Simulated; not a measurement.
**Random alloy of the tetragonal HfO2-TiO2 line, x = 0.1875 (96 atoms): from LDA to hybrid functionals**

Wanted: a ladder of functionals for random alloy of the tetragonal HfO2-TiO2 line, x = 0.1875 (96 atoms) at one geometry.

Main program and level: unnamed code; Kohn-Sham DFT, PBE, PAW (set soft_2), plane waves.

## Step 1: Set-up

The cell holds 96 atoms: 26 Hf, 64 O and 6 Ti. Cell: a = 10.059 Å, b = 10.059 Å, c = 10.362 Å, α = 90.0°, β = 90.0°, γ = 90.0°. It derives from HfO2 (tetragonal HfO2-TiO2) and TiO2, repeated 2×2×2. Tetragonal HfO2-TiO2: 96 atoms, 6 of 32 Hf sites given to Ti at random, cell and internal coordinates interpolated linearly between the end members (Vegard's rule); not relaxed, displaced by a Gaussian of 0.02 Å. Lattice constants are starting values near those of PBE.

Limits known from the start: The host structure and its lattice constant were typed by rule, without a check against the phase diagram. The Brillouin zone is sampled at Γ only, in a cell whose shortest periodic width is 10 Å. The levels lack spin–orbit coupling, which is large for the heavy elements here.

## Step 2: Plane-wave single point

This run is the reference for what follows, at a cutoff of 420 eV.

input.yaml

```yaml
crystal:
  lattice:
    - [10.05861, 0.0, 0.0]
    - [0.0, 10.05861, 0.0]
    - [0.0, 0.0, 10.36168]
  atoms:
    - { symbol: Hf, position: [0.25323, 0.37378, 0.12398] }
    - { symbol: Hf, position: [0.24787, 0.12672, 0.37056] }
    - { symbol: O, position: [0.12847, 0.99849, 0.02562] }
    - { symbol: O, position: [0.1245, 0.00291, 0.27102] }
    - { symbol: O, position: [0.37436, 0.99924, 0.47719] }
    - { symbol: O, position: [0.37281, 0.99966, 0.22331] }
    - { symbol: Ti, position: [8.0e-05, 0.12616, 0.12288] }
    - { symbol: Hf, position: [0.00228, 0.37679, 0.37597] }
    - { symbol: O, position: [0.37679, 0.24864, 0.02476] }
    - { symbol: O, position: [0.37314, 0.24947, 0.27602] }
    - { symbol: O, position: [0.12362, 0.24921, 0.47367] }
    - { symbol: O, position: [0.12332, 0.24867, 0.22498] }
    - { symbol: Hf, position: [0.24778, 0.37547, 0.6282] }
    - { symbol: Ti, position: [0.25148, 0.12462, 0.87329] }
    - { symbol: O, position: [0.12351, 0.00337, 0.5251] }
    - { symbol: O, position: [0.12373, 0.00038, 0.77905] }
    - { symbol: O, position: [0.37524, 0.00123, 0.97558] }
    - { symbol: O, position: [0.3743, 0.99773, 0.72433] }
    - { symbol: Hf, position: [0.99958, 0.12617, 0.62662] }
    - { symbol: Hf, position: [0.00185, 0.37557, 0.87671] }
    - { symbol: O, position: [0.3735, 0.25249, 0.52599] }
    - { symbol: O, position: [0.37441, 0.25097, 0.77485] }
    - { symbol: O, position: [0.12725, 0.25302, 0.97922] }
    - { symbol: O, position: [0.12222, 0.24713, 0.72403] }
    - { symbol: Hf, position: [0.25032, 0.87674, 0.12561] }
    - { symbol: Hf, position: [0.24598, 0.62439, 0.3766] }
    - { symbol: O, position: [0.12546, 0.50152, 0.02457] }
    - { symbol: O, position: [0.1246, 0.50037, 0.27579] }
    - { symbol: O, position: [0.37539, 0.50024, 0.47371] }
    - { symbol: O, position: [0.37575, 0.50024, 0.22718] }
    - { symbol: Ti, position: [0.00238, 0.62537, 0.12428] }
    - { symbol: Hf, position: [0.99873, 0.87584, 0.37515] }
    - { symbol: O, position: [0.37432, 0.75009, 0.0238] }
    - { symbol: O, position: [0.37639, 0.74911, 0.27736] }
    - { symbol: O, position: [0.1258, 0.75118, 0.47289] }
    - { symbol: O, position: [0.12534, 0.75147, 0.22316] }
    - { symbol: Hf, position: [0.24947, 0.87506, 0.62235] }
    - { symbol: Hf, position: [0.25063, 0.62668, 0.87334] }
    - { symbol: O, position: [0.1257, 0.49739, 0.52493] }
    - { symbol: O, position: [0.12179, 0.50223, 0.77579] }
    - { symbol: O, position: [0.37495, 0.49846, 0.97746] }
    - { symbol: O, position: [0.37891, 0.49631, 0.72739] }
    - { symbol: Hf, position: [0.00324, 0.62567, 0.62269] }
    - { symbol: Ti, position: [0.00172, 0.87464, 0.87383] }
    - { symbol: O, position: [0.37255, 0.75109, 0.52653] }
    - { symbol: O, position: [0.37376, 0.75104, 0.77279] }
    - { symbol: O, position: [0.12659, 0.75009, 0.97464] }
    - { symbol: O, position: [0.1248, 0.75173, 0.72645] }
    - { symbol: Hf, position: [0.75105, 0.37527, 0.12515] }
    - { symbol: Hf, position: [0.75123, 0.12546, 0.37632] }
    - { symbol: O, position: [0.62438, 0.99516, 0.02701] }
    - { symbol: O, position: [0.62935, 0.00088, 0.27481] }
    - { symbol: O, position: [0.87473, 0.99976, 0.47503] }
    - { symbol: O, position: [0.87277, 0.99897, 0.22308] }
    - { symbol: Hf, position: [0.50049, 0.12441, 0.12596] }
    - { symbol: Ti, position: [0.49965, 0.37696, 0.37541] }
    - { symbol: O, position: [0.87936, 0.24623, 0.02375] }
    - { symbol: O, position: [0.87679, 0.25503, 0.27452] }
    - { symbol: O, position: [0.62509, 0.24955, 0.47757] }
    - { symbol: O, position: [0.62443, 0.25135, 0.22438] }
    - { symbol: Ti, position: [0.74747, 0.37562, 0.62597] }
    - { symbol: Hf, position: [0.75257, 0.12478, 0.87381] }
    - { symbol: O, position: [0.62612, 0.00048, 0.52554] }
    - { symbol: O, position: [0.62485, 0.00231, 0.77571] }
    - { symbol: O, position: [0.87879, 0.00221, 0.97627] }
    - { symbol: O, position: [0.87176, 0.0012, 0.72581] }
    - { symbol: Hf, position: [0.50161, 0.12708, 0.62423] }
    - { symbol: Hf, position: [0.50164, 0.37388, 0.87877] }
    - { symbol: O, position: [0.87235, 0.2465, 0.52181] }
    - { symbol: O, position: [0.87323, 0.24777, 0.77878] }
    - { symbol: O, position: [0.62435, 0.24733, 0.97715] }
    - { symbol: O, position: [0.62383, 0.24754, 0.72669] }
    - { symbol: Hf, position: [0.75124, 0.87414, 0.12772] }
    - { symbol: Hf, position: [0.75026, 0.62822, 0.37597] }
    - { symbol: O, position: [0.6281, 0.50022, 0.02265] }
    - { symbol: O, position: [0.62987, 0.49891, 0.27462] }
    - { symbol: O, position: [0.87361, 0.4996, 0.47547] }
    - { symbol: O, position: [0.8754, 0.50131, 0.22846] }
    [... 12 atom lines left out ...]
    - { symbol: Hf, position: [0.50166, 0.62807, 0.62646] }
    - { symbol: Hf, position: [0.50176, 0.87326, 0.87333] }
    - { symbol: O, position: [0.87214, 0.75245, 0.52451] }
    - { symbol: O, position: [0.87778, 0.74845, 0.77416] }
    - { symbol: O, position: [0.62519, 0.75183, 0.97512] }
    - { symbol: O, position: [0.62542, 0.75003, 0.72534] }
kpoints:
  mp_grid: { grid: [1, 1, 1] }
hamiltonian:
  xc: pbe
scf:
  occupations: { method: fixed }
output:
  forces: true
  stress: true
  populations: true
  dos:
    method: { smearing: { sigma: 0.08 } }
    de: 0.1
    projected: { site_lists: { Hf: [Hf], O: [O], Ti: [Ti] } }
  eigenvalues: true
  write_density: true
  write_potential: true
  volumetric_format: npy
```

Launch:

```console
> dft run input.yaml --threads 4 --pin off --max-ram 8192MiB --backend cpu --events-out ev --progress --plain --runs-dir out
```

Numbers of over 12 decimals in the logs are rounded to 6 here.

What it wrote:

```text
Engine: dft, aarch64-unknown-linux-gnu
Pseudopotentials: kind: paw
Pseudopotential: Hf, paw, valence charge 26, recommended cutoff 420 eV (normal), Hf.paw
Pseudopotential: O, paw, valence charge 6, recommended cutoff 420 eV (normal), O.paw
Pseudopotential: Ti, paw, valence charge 12, recommended cutoff 420 eV (normal), Ti.paw
[... 5 lines on functional and potentials left out ...]
Crystal: 96 atoms, lattice volume = 1048.350 Å³
Basis set: ecut = 420 eV, 20519 PW (Γ), exchange–correlation on 144×144×144 points (8 copies of the dense FFT grid, shifted against one another)
Bands: 680, of which v1, the nominal top of the filled ones, is band 566 counted from 1 (565 counted from 0)
Symmetry: 1 space group operations
Space group: P1 (ITA 1), of the structure as read, at distance tolerance 1.0e-4 Å
k-points: 1
[... 7 lines on functional and potentials left out ...]
Initial density: superposition of atomic densities (neutral atoms: chi_scale 0, normalization atom), corrected by the library's trained network
Initial wavefunctions: pseudopotential atomic-orbital guess
Functional: x = pbe(κ = 0.804, μ = 0.219515), c = pbe(β = 0.066725)
SCF iter   1: F=—  HF=-460223.547214 eV  |F-HF|=—  |Δ(HF+E_count)|=         —  Δρ=4.13e-3  dr2=1.35e-1  ethr=1.77e-3  ⟨swp⟩=4.0  Hψ=1855  notcnv=0  defer=102
preconditioner: auto → Resta (q_TF=auto, 2.763 Å⁻¹)  ε∞=5.7  [insulator: Δε(μ)=2.326 eV  Ē_g=17.345 eV  n_scr=372 (ndim 8)  ℏωp=37.5 eV  f_vac=0.054  ε∞_Penn≈5.7]
SCF iter   2: F=—  HF=-460223.543388 eV  |F-HF|=—  |Δ(HF+E_count)|=   3.83e-3  Δρ=2.25e-3  dr2=3.19e-2  ethr=1.19e-5  ⟨swp⟩=2.0  Hψ=1221  notcnv=0  defer=112
SCF iter   3: F=—  HF=-460223.545465 eV  |F-HF|=—  |Δ(HF+E_count)|=   2.08e-3  Δρ=1.04e-3  dr2=1.27e-2  ethr=2.82e-6  ⟨swp⟩=2.0  Hψ=1111  notcnv=0  defer=112
SCF iter   4: F=—  HF=-460223.544772 eV  |F-HF|=—  |Δ(HF+E_count)|=   6.93e-4  Δρ=5.05e-4  dr2=3.49e-3  ethr=1.12e-6  ⟨swp⟩=2.0  Hψ=1118  notcnv=0  defer=112
SCF iter   5: F=—  HF=-460223.544401 eV  |F-HF|=—  |Δ(HF+E_count)|=   3.70e-4  Δρ=2.00e-4  dr2=3.86e-4  ethr=3.08e-7  ⟨swp⟩=2.0  Hψ=1118  notcnv=0  defer=112
SCF iter   6: F=—  HF=-460223.544572 eV  |F-HF|=—  |Δ(HF+E_count)|=   1.70e-4  Δρ=1.04e-4  dr2=1.11e-4  ethr=3.41e-8  ⟨swp⟩=2.0  Hψ=1105  notcnv=0  defer=102
SCF iter   7: F=—  HF=-460223.544474 eV  |F-HF|=—  |Δ(HF+E_count)|=   9.77e-5  Δρ=3.32e-5  dr2=1.36e-5  ethr=9.84e-9  ⟨swp⟩=2.0  Hψ=1113  notcnv=0  defer=102
SCF iter   8: F=—  HF=-460223.544745 eV  |F-HF|=—  |Δ(HF+E_count)|=   2.71e-4  Δρ=2.31e-5  dr2=6.58e-6  ethr=1.20e-9  ⟨swp⟩=2.0  Hψ=1143  notcnv=0  defer=102
SCF iter   9: F=—  HF=-460223.544747 eV  |F-HF|=—  |Δ(HF+E_count)|=   1.96e-6  Δρ=9.89e-6  dr2=1.10e-6  ethr=5.82e-10  ⟨swp⟩=2.0  Hψ=1117  notcnv=0  defer=102
SCF iter  10: F=—  HF=-460223.544748 eV  |F-HF|=—  |Δ(HF+E_count)|=   4.28e-7  Δρ=4.30e-6  dr2=2.16e-7  ethr=9.70e-11  ⟨swp⟩=2.0  Hψ=1098  notcnv=0  defer=102
SCF iter  11: F=-460223.544748 eV  HF=-460223.544748 eV  |F-HF|=1.03e-8  |Δ(HF+E_count)|=   6.09e-8  Δρ=1.72e-6  dr2=3.23e-8  ethr=8.83e-12  ⟨swp⟩=18.0  Hψ=5568  notcnv=0
SCF 1 converged in 11 iterations: F = -460223.544748 eV  dr2 = 3.23e-8
  greatest PAW one-centre occupation: 0.999 electrons in one spin orbital (limit 2), on the Ti atom at site 6 (counted from 0), in its partial waves of l = 0
SCF converged after 11 iterations
Free energy (F): -460223.544748 eV
Harris-Foulkes:  -460223.544748 eV  (|F-HF|=1.03e-8)
Internal energy: -460223.544748 eV  (E = F + TS)
E sigma→0 (E₀):  -460223.544748 eV
Fermi energy:    14.112284 eV
--- Per-component energies (eV) ---
  E_band       = -380.073784
  E_kinetic    = 23817.255276
  E_local      = -167260.295226  (includes V_loc(G=0)·N_el)
  E_nonlocal   = -29222.016984
  E_hartree    = 76109.933618
  E_xc         = -13124.639163
  E_vxc        = -13702.774291  (∫ρ·V_xc dr)
  E_paw        = -196493.111715  (= ΣΔE_a)
  E_vpaw       = 33767.735845  (= ΣTr[D̂ρ^β])
  E_aug_tail   = 0.160770  (compensation charges beyond the density's cutoff)
  E_ewald      = -154050.831324
  E_smearing   = -0.000000  (= −TS)
  E_closure    = 0.000000  (closes the sum)
  Σ components = -460223.544748   (vs F -460223.544748, Δ=0.00e0)
--- Forces (eV/Å), atoms counted from 1 ---
  atom   1  Hf    -0.44317385    -0.10273845     0.20036999
  atom   2  Hf    -0.00034153    -0.35944079     0.83383775
  atom   3  O     -1.36920190     1.46500938     0.09885695
  atom   4  O     -0.50202245    -0.46883718     0.32437147
  atom   5  O     -0.00851282     0.09002754    -0.64494782
  atom   6  O      0.56641541     0.23676928     0.49880414
  atom   7  Ti     0.19038278    -0.35393056    -0.10296845
  atom   8  Hf    -0.86586274    -0.19005834    -0.25328083
  atom   9  O     -0.21276550     0.08171716    -0.09977186
  atom  10  O      1.22472817     1.27559897     0.40524492
  atom  11  O      0.05739957     0.09421405     0.23163087
  atom  12  O     -0.42489055    -0.53034304    -0.90443971
  atom  13  Hf     0.84680662    -0.58909740    -0.17817292
  atom  14  Ti     0.12686845    -0.35733579     0.53241583
[...]
atom  95  O     -0.08705777    -0.34980341    -0.03330110
  atom  96  O     -0.01958369     0.26144860     0.40194972
  max |Σ_I F_I| component: 2.98e-5 eV/Å
--- Stress (GPa, compression-positive) ---
        3.316310       0.227467       0.202724
        0.227467       3.304706       0.194623
        0.202724       0.194623       2.640455
  P = ⅓ Tr σ = 3.0872 GPa (30.872 kbar)
--- Band table (eV) ---
  k-point 0: bands = ["-46.3781", "-46.3565", "-46.3460", "-46.3449", [... 664 levels ...], "22.0230", "22.0730", "22.1070", "22.1128", "22.1638", "22.2081", "22.2883", "22.2910", "22.3315", "22.4080", "22.4544", "22.4914"]
--- Löwdin populations: 96 sites ---
  site symbol       q [e]
     0     Hf     24.5667
     1     Hf     24.5681
     2      O      6.6670
[...]
95      O      6.6557
  spilling = 0.002621 (of n_electrons = 1132.000000)
```

The job ended after 83 s (4 threads of Arm Neoverse N1, shared host; peak memory 2 GiB).

Reading the cycles: dr2 is the Hartree energy of the density residual (eV), the measure of convergence; HF is the Harris–Foulkes estimate of the energy, which meets the free energy F at convergence.

Read from the output:

* free energy: -460223.5447 eV
* free energy per atom: -4793.9953 eV/atom
* SCF cycles: 11
* pressure: 3.087 GPa
* r.m.s. force component: 0.6007 eV/Å
* longest force: 2.099 eV/Å
* Fermi energy: 14.11 eV
* gap (highest filled to lowest empty level): 2.304 eV
* spilling of the projection: 0.002621

The r.m.s. force component of 0.60 eV/Å and the pressure of 3.1 GPa set the scale for the differences below.

(Part 1 of 3 ends here.)

[Logs are printed without paths, hosts, clocks, repeated set-up lines and the standing remarks that a program may print on its own settings, such as how far it seeks lower states.]

[Hosts, paths, dates, database ids (printed as entryN), source tags and the programs' standing remarks are cut or masked in the printed files.]
